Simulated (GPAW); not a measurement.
Computed results, one entry a study.

```
! title: GeS (puckered monolayer (GeS type)): one start, several treatments of the self-energy
! method: DFT, LDA, plane waves, PAW (and 3 further levels or steps)
! program: GPAW 26.7.0
! settings of one run: cutoff 450 eV, GPAW PAW setups 1.2.1 data release, 6×6×1 k-mesh, nbands 213
! cost: 4 runs, 6.3 min in all on 4 MPI ranks of Arm Neoverse V1, shared host (the runs of this entry)
! notes: The structure was relaxed with LDA. Limits: no spin-orbit coupling. Bands and cutoff are finite, so the gap is not at the basis limit. The miss can reach some tenths of an eV and take either sign; the mesh is an error of its own.
! one-shot HSE06: 2.111 eV
! G0W0, extrapolated in the cutoff: 2.228 eV
! one-shot PBE0: 2.740 eV
! known limits: not at the basis limit; no spin-orbit coupling
CELL_PARAMETERS angstrom
3.93106 0.00000 0.00000
0.00000 3.71953 0.00000
0.00000 0.00000 13.20000
ATOMIC_POSITIONS crystal
Ge 0.08775 0.00000 0.59092
S 0.51221 0.50000 0.58704
Ge 0.58775 0.50000 0.40908
S 0.01221 0.00000 0.41296
```

[Paths, hosts, dates, memory and timing lines, banners, echoed tables and standing remarks are left out of the program output.]

[Logs are printed without paths, hosts, clocks, repeated set-up lines and the standing remarks that a program may print on its own settings, such as how far it seeks lower states.]

[Runs of the session that timed out or met a known fault of the program may be left out.]

[Hosts, paths, dates, database ids (printed as entryN), source tags and the programs' standing remarks are cut or masked in the printed files.]
